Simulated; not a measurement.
**SiC (honeycomb monolayer): converging the G0W0 gap**

Aim: see how the G0W0 gap of SiC (honeycomb monolayer) on PBE moves with empty bands and screening cutoff, and what each rung costs.

Main program and level: unnamed code; G0W0 on PBE, plane waves, PAW.

This is a report of a sequence of runs, with most program output left out.

**1. The starting structure**

The cell holds 2 atoms: 1 Si and 1 C. Cell: a = 3.097 Å, b = 3.097 Å, c = 23.200 Å, α = 90.0°, β = 90.0°, γ = 120.0°. Vacuum lies along c.

The structure was relaxed with PBE. The runs that relaxed it are not among those shown. The default PAW set here is soft_2. Its files were made with PBE. The Coulomb interaction is cut off across the vacuum.

**2. 82 empty bands, screening to 33 eV**

Now the one-shot GW correction: screening in the RPA, then the self-energy of the levels asked for.

input.yaml

```yaml
crystal:
  lattice:
    - [3.0965798456, 0.0, 0.0]
    - [-1.5482899228, 2.6817168112, 0.0]
    - [0.0, 0.0, 23.2]
  atoms:
    - { symbol: Si, position: [0.3333333333, 0.6666666667, 0.4999996192] }
    - { symbol: C, position: [0.6666666667, 0.3333333333, 0.5000003808] }
  periodic: [true, true, false]
kpoints:
  mp_grid: { grid: [9, 9, 1] }
hamiltonian:
  xc: pbe
scf:
  occupations: { method: fixed }
gw:
  n_empty_bands: 82
  ecut_chi: 33.0
  qp_bands: [v2, c2]
  qp_kpoints: band_edges
  screening: { model: contour_deformation }
```

Command:

```console
$ dft run input.yaml --threads 3 --pin off --max-ram 64512MiB --backend cuda --events-out ev --progress --plain --runs-dir out --devices 1 --max-vram 24GiB  # rebuilt from the run's record
```

Elapsed: 13 s, on 1 × NVIDIA H100 80GB HBM3 (shared by 3 runs) with 3 threads of AMD EPYC 7R13 (Zen 3), shared host; peak memory 1.1 GiB; 20 s of CPU time.

Numbers from this step:

```yaml
bands_summed: 86
plane_waves_in_the_screening_matrix: 99
q_points_in_the_mesh: 81
g0w0_gap_on_the_mesh: 3.818 eV
k_of_the_valence_top: 0.3333, 0.3333, 0
k_of_the_conduction_bottom: 0.3333, 0.3333, 0
starting_gap_on_the_mesh: 2.559 eV
z_at_the_valence_top: 0.7496
z_at_the_conduction_bottom: 0.7632
least_direct_g0w0_gap_on_the_computed_points: 3.818 eV
```

The gap on the mesh goes from 2.56 eV to 3.82 eV, a correction of +1.26 eV. Between the two edge states, bare exchange in place of the xc potential would open the gap by 6.10 eV, and correlation takes back 4.84 eV.

**3. 234 empty bands, screening to 66 eV**

Bands and screening cutoff are moved together, since each hides the error of the other.

input.yaml: that of step 2 with these lines changed.

```diff
@@ -16,4 +16,4 @@
 gw:
-  n_empty_bands: 82
-  ecut_chi: 33.0
+  n_empty_bands: 234
+  ecut_chi: 66.0
   qp_bands: [v2, c2]
```

The job ended after 9.9 s (1 × NVIDIA H100 80GB HBM3 (shared by 3 runs) with 3 threads; peak memory 1.4 GiB; 16 s of CPU time).

Numbers from this step:

* bands summed: 238
* plane waves in the screening matrix: 223
* q-points in the mesh: 81
* G0W0 gap on the mesh: 3.916 eV
* k of the valence top: 0.3333, 0.3333, 0
* k of the conduction bottom: 0.3333, 0.3333, 0
* starting gap on the mesh: 2.559 eV
* Z at the valence top: 0.7401
* Z at the conduction bottom: 0.7554
* least direct G0W0 gap on the computed points: 3.916 eV

Against the run with 9×9×1 mesh, 82 empty bands, screening to 33 eV, the gap moves by +0.10 eV.

**4. 504 empty bands, screening to 110 eV**

input.yaml: that of step 3 with these lines changed.

```diff
@@ -15,5 +15,6 @@
   occupations: { method: fixed }
+  convergence: { dr2_threshold: 1.0e-10 }
 gw:
-  n_empty_bands: 234
-  ecut_chi: 66.0
+  n_empty_bands: 504
+  ecut_chi: 110.0
   qp_bands: [v2, c2]
```

Wall time 23 s (1 × NVIDIA H100 80GB HBM3 (shared by 3 runs) with 3 threads); peak memory 2.1 GiB.

Numbers from this step:

```yaml
bands_summed: 508
plane_waves_in_the_screening_matrix: 525
g0w0_gap_on_the_mesh: 4.033 eV
k_of_the_valence_top: 0.3333, 0.3333, 0
k_of_the_conduction_bottom: 0.3333, 0.3333, 0
starting_gap_on_the_mesh: 2.559 eV
least_direct_g0w0_gap_on_the_computed_points: 4.033 eV
```

Against the run with 9×9×1 mesh, 234 empty bands, screening to 66 eV, the gap moves by +0.12 eV.

**5. 927 empty bands, screening to 165 eV**

input.yaml: that of step 4 with these lines changed.

```diff
@@ -15,6 +15,5 @@
   occupations: { method: fixed }
-  convergence: { dr2_threshold: 1.0e-10 }
 gw:
-  n_empty_bands: 504
-  ecut_chi: 110.0
+  n_empty_bands: 927
+  ecut_chi: 165.0
   qp_bands: [v2, c2]
```

Run time: 47 s. Hardware: 1 × NVIDIA H100 80GB HBM3 (shared by 3 runs) with 3 threads; peak memory 3.8 GiB; 89 s of CPU time.

This step gave:

* bands summed: 931
* plane waves in the screening matrix: 967
* G0W0 gap on the mesh: 4.106 eV
* k of the valence top: 0.3333, 0.3333, 0
* k of the conduction bottom: 0.3333, 0.3333, 0
* starting gap on the mesh: 2.559 eV
* least direct G0W0 gap on the computed points: 4.106 eV

Against the run with 9×9×1 mesh, 504 empty bands, screening to 110 eV, the gap moves by +0.07 eV.

**6. Changing the k mesh: 6×6×1 mesh, 234 empty bands, screening to 66 eV**

Only the mesh changes. It samples the long-range screening, which converges on its own terms. Bands and cutoff differ from the step before, so it is read against an earlier run that matches them.

input.yaml: that of step 5 with these lines changed.

```diff
@@ -10,3 +10,3 @@
 kpoints:
-  mp_grid: { grid: [9, 9, 1] }
+  mp_grid: { grid: [6, 6, 1] }
 hamiltonian:
@@ -16,4 +16,4 @@
 gw:
-  n_empty_bands: 927
-  ecut_chi: 165.0
+  n_empty_bands: 234
+  ecut_chi: 66.0
   qp_bands: [v2, c2]
```

It took 6.2 s on 1 × NVIDIA H100 80GB HBM3 (shared by 3 runs) with 3 threads; peak memory 1.2 GiB.

Numbers from this step:

| Quantity | Value |
| --- | --- |
| bands summed | 238 |
| plane waves in the screening matrix | 223 |
| G0W0 gap on the mesh | 3.888 eV |
| k of the valence top | 0.3333, 0.3333, 0 |
| k of the conduction bottom | 0, -0.5, 0 |
| starting gap on the mesh | 2.543 eV |
| least direct G0W0 gap on the computed points | 3.908 eV |

Against the run with 9×9×1 mesh, 234 empty bands, screening to 66 eV, the gap moves by −0.03 eV. A band edge is found at another k point on this mesh.

**7. Changing the k mesh: 3×3×1 mesh, 234 empty bands, screening to 66 eV**

input.yaml: that of step 6 with these lines changed.

```diff
@@ -10,3 +10,3 @@
 kpoints:
-  mp_grid: { grid: [6, 6, 1] }
+  mp_grid: { grid: [3, 3, 1] }
 hamiltonian:
```

Elapsed: 4.7 s, on 1 × NVIDIA H100 80GB HBM3 (shared by 3 runs) with 3 threads; peak memory 1.1 GiB; 4.7 s of CPU time.

Numbers from this step:

```yaml
bands_summed: 238
plane_waves_in_the_screening_matrix: 223
g0w0_gap_on_the_mesh: 3.487 eV
k_of_the_valence_top: 0.3333, 0.3333, 0
k_of_the_conduction_bottom: 0.3333, 0.3333, 0
starting_gap_on_the_mesh: 2.481 eV
least_direct_g0w0_gap_on_the_computed_points: 3.487 eV
```

Against the run with 6×6×1 mesh, 234 empty bands, screening to 66 eV, the gap moves by −0.40 eV, while the start moved by −0.06 eV. A band edge is found at another k point on this mesh.

**8. Changing the k mesh: 12×12×1 mesh, 234 empty bands, screening to 66 eV**

input.yaml: that of step 7 with these lines changed.

```diff
@@ -10,3 +10,3 @@
 kpoints:
-  mp_grid: { grid: [3, 3, 1] }
+  mp_grid: { grid: [12, 12, 1] }
 hamiltonian:
```

The job ended after 29 s (1 × NVIDIA H100 80GB HBM3 (shared by 3 runs) with 3 threads; peak memory 1.6 GiB; 52 s of CPU time).

Numbers from this step:

| Item | Value |
| --- | --- |
| bands summed | 238 |
| plane waves in the screening matrix | 223 |
| G0W0 gap on the mesh | 3.899 eV |
| k of the valence top | 0.3333, 0.3333, 0 |
| k of the conduction bottom | 0, -0.5, 0 |
| starting gap on the mesh | 2.544 eV |
| least direct G0W0 gap on the computed points | 3.913 eV |

Against the run with 3×3×1 mesh, 234 empty bands, screening to 66 eV, the gap moves by +0.41 eV, while the start moved by +0.06 eV. A band edge is found at another k point on this mesh.

**9. Convergence and cost**

Times are wall times on 1 × NVIDIA H100 80GB HBM3 (shared by 3 runs) with 3 threads of AMD EPYC 7R13 (Zen 3), shared host, good to a factor of about two.

| mesh | files | frequency | bands summed | cutoff (eV) | start (eV) | G0W0 (eV) | time | host memory (GiB) |
| --- | --- | --- | --- | --- | --- | --- | --- | --- |
| 9×9×1 | default PAW | contour deformation | 86 | 33 | 2.559 | 3.818 | 13 s | 1.1 |
| 9×9×1 | default PAW | contour deformation | 238 | 66 | 2.559 | 3.916 | 9.9 s | 1.4 |
| 9×9×1 | default PAW | contour deformation | 508 | 110 | 2.559 | 4.033 | 23 s | 2.1 |
| 9×9×1 | default PAW | contour deformation | 931 | 165 | 2.559 | 4.106 | 47 s | 3.8 |
| 6×6×1 | default PAW | contour deformation | 238 | 66 | 2.543 | 3.888 | 6.2 s | 1.2 |
| 3×3×1 | default PAW | contour deformation | 238 | 66 | 2.481 | 3.487 | 4.7 s | 1.1 |
| 12×12×1 | default PAW | contour deformation | 238 | 66 | 2.544 | 3.899 | 29 s | 1.6 |

The parts of the quasiparticle energy at the two band edges (eV; QP = start + Σx + Σc − Vxc):

| run | edge | start | Σx | Σc | Vxc | Z | QP |
| --- | --- | --- | --- | --- | --- | --- | --- |
| 86 bands | valence top | -5.03 | -15.35 | 1.75 | -13.36 | 0.75 | -5.27 |
| 86 bands | conduction bottom | -2.47 | -6.63 | -3.09 | -10.74 | 0.76 | -1.45 |
| 238 bands | valence top | -5.03 | -15.35 | 1.38 | -13.36 | 0.74 | -5.64 |
| 238 bands | conduction bottom | -2.47 | -6.63 | -3.37 | -10.74 | 0.76 | -1.73 |
| 508 bands | valence top | -5.03 | -15.35 | 1.15 | -13.36 | 0.74 | -5.87 |
| 508 bands | conduction bottom | -2.47 | -6.63 | -3.47 | -10.74 | 0.75 | -1.84 |
| 931 bands | valence top | -5.03 | -15.35 | 1.03 | -13.36 | 0.73 | -5.99 |
| 931 bands | conduction bottom | -2.47 | -6.63 | -3.52 | -10.74 | 0.75 | -1.89 |

**10. Outcome**

```json
{"86 bands, 33 eV": "3.818 eV", "238 bands, 66 eV": "3.916 eV", "508 bands, 110 eV": "4.033 eV", "931 bands, 165 eV": "4.106 eV", "estimated limit in bands and cutoff": "4.19 eV", "mesh and start": "9×9×1, PBE"}
```

A line in one over the bands through the two highest rungs gives 4.19 eV, +0.09 eV from the top rung; the pair below gives 4.14 eV, so the estimate is still climbing. The rungs stand 0.38 eV (86 bands), 0.28 eV (238 bands), 0.16 eV (508 bands) and 0.09 eV (931 bands) from it. From 86 to 931 bands the gap moves by +0.29 eV while the time grows 3.6-fold. Σc changes by −0.72 eV at the valence top and −0.43 eV at the conduction bottom, so the levels themselves move more than the gap between them. On the 6×6×1 mesh in place of 9×9×1 the gap differs by −0.03 eV, of which −0.02 eV is already in the start. On the 3×3×1 mesh in place of 9×9×1 the gap differs by −0.43 eV, of which −0.08 eV is already in the start. On the 12×12×1 mesh in place of 9×9×1 the gap differs by −0.02 eV, of which −0.01 eV is already in the start. The cheapest rung within 0.1 eV of this estimate is that with 931 bands (47 s). The mesh in the plane is coarse for a sheet; gap and any exciton binding can still move on denser ones.

[Paths, hosts, dates, memory and timing lines, banners, echoed tables and standing remarks are left out of the program output.]

[Logs are printed without paths, hosts, clocks, repeated set-up lines and the standing remarks that a program may print on its own settings, such as how far it seeks lower states.]

[Runs of the session that timed out or met a known fault of the program may be left out.]

[Cells called generated may have been cut or substituted from an entry of the Crystallography Open Database or the Materials Project.]

[Hosts, paths, dates, database ids (printed as entryN), source tags and the programs' standing remarks are cut or masked in the printed files.]
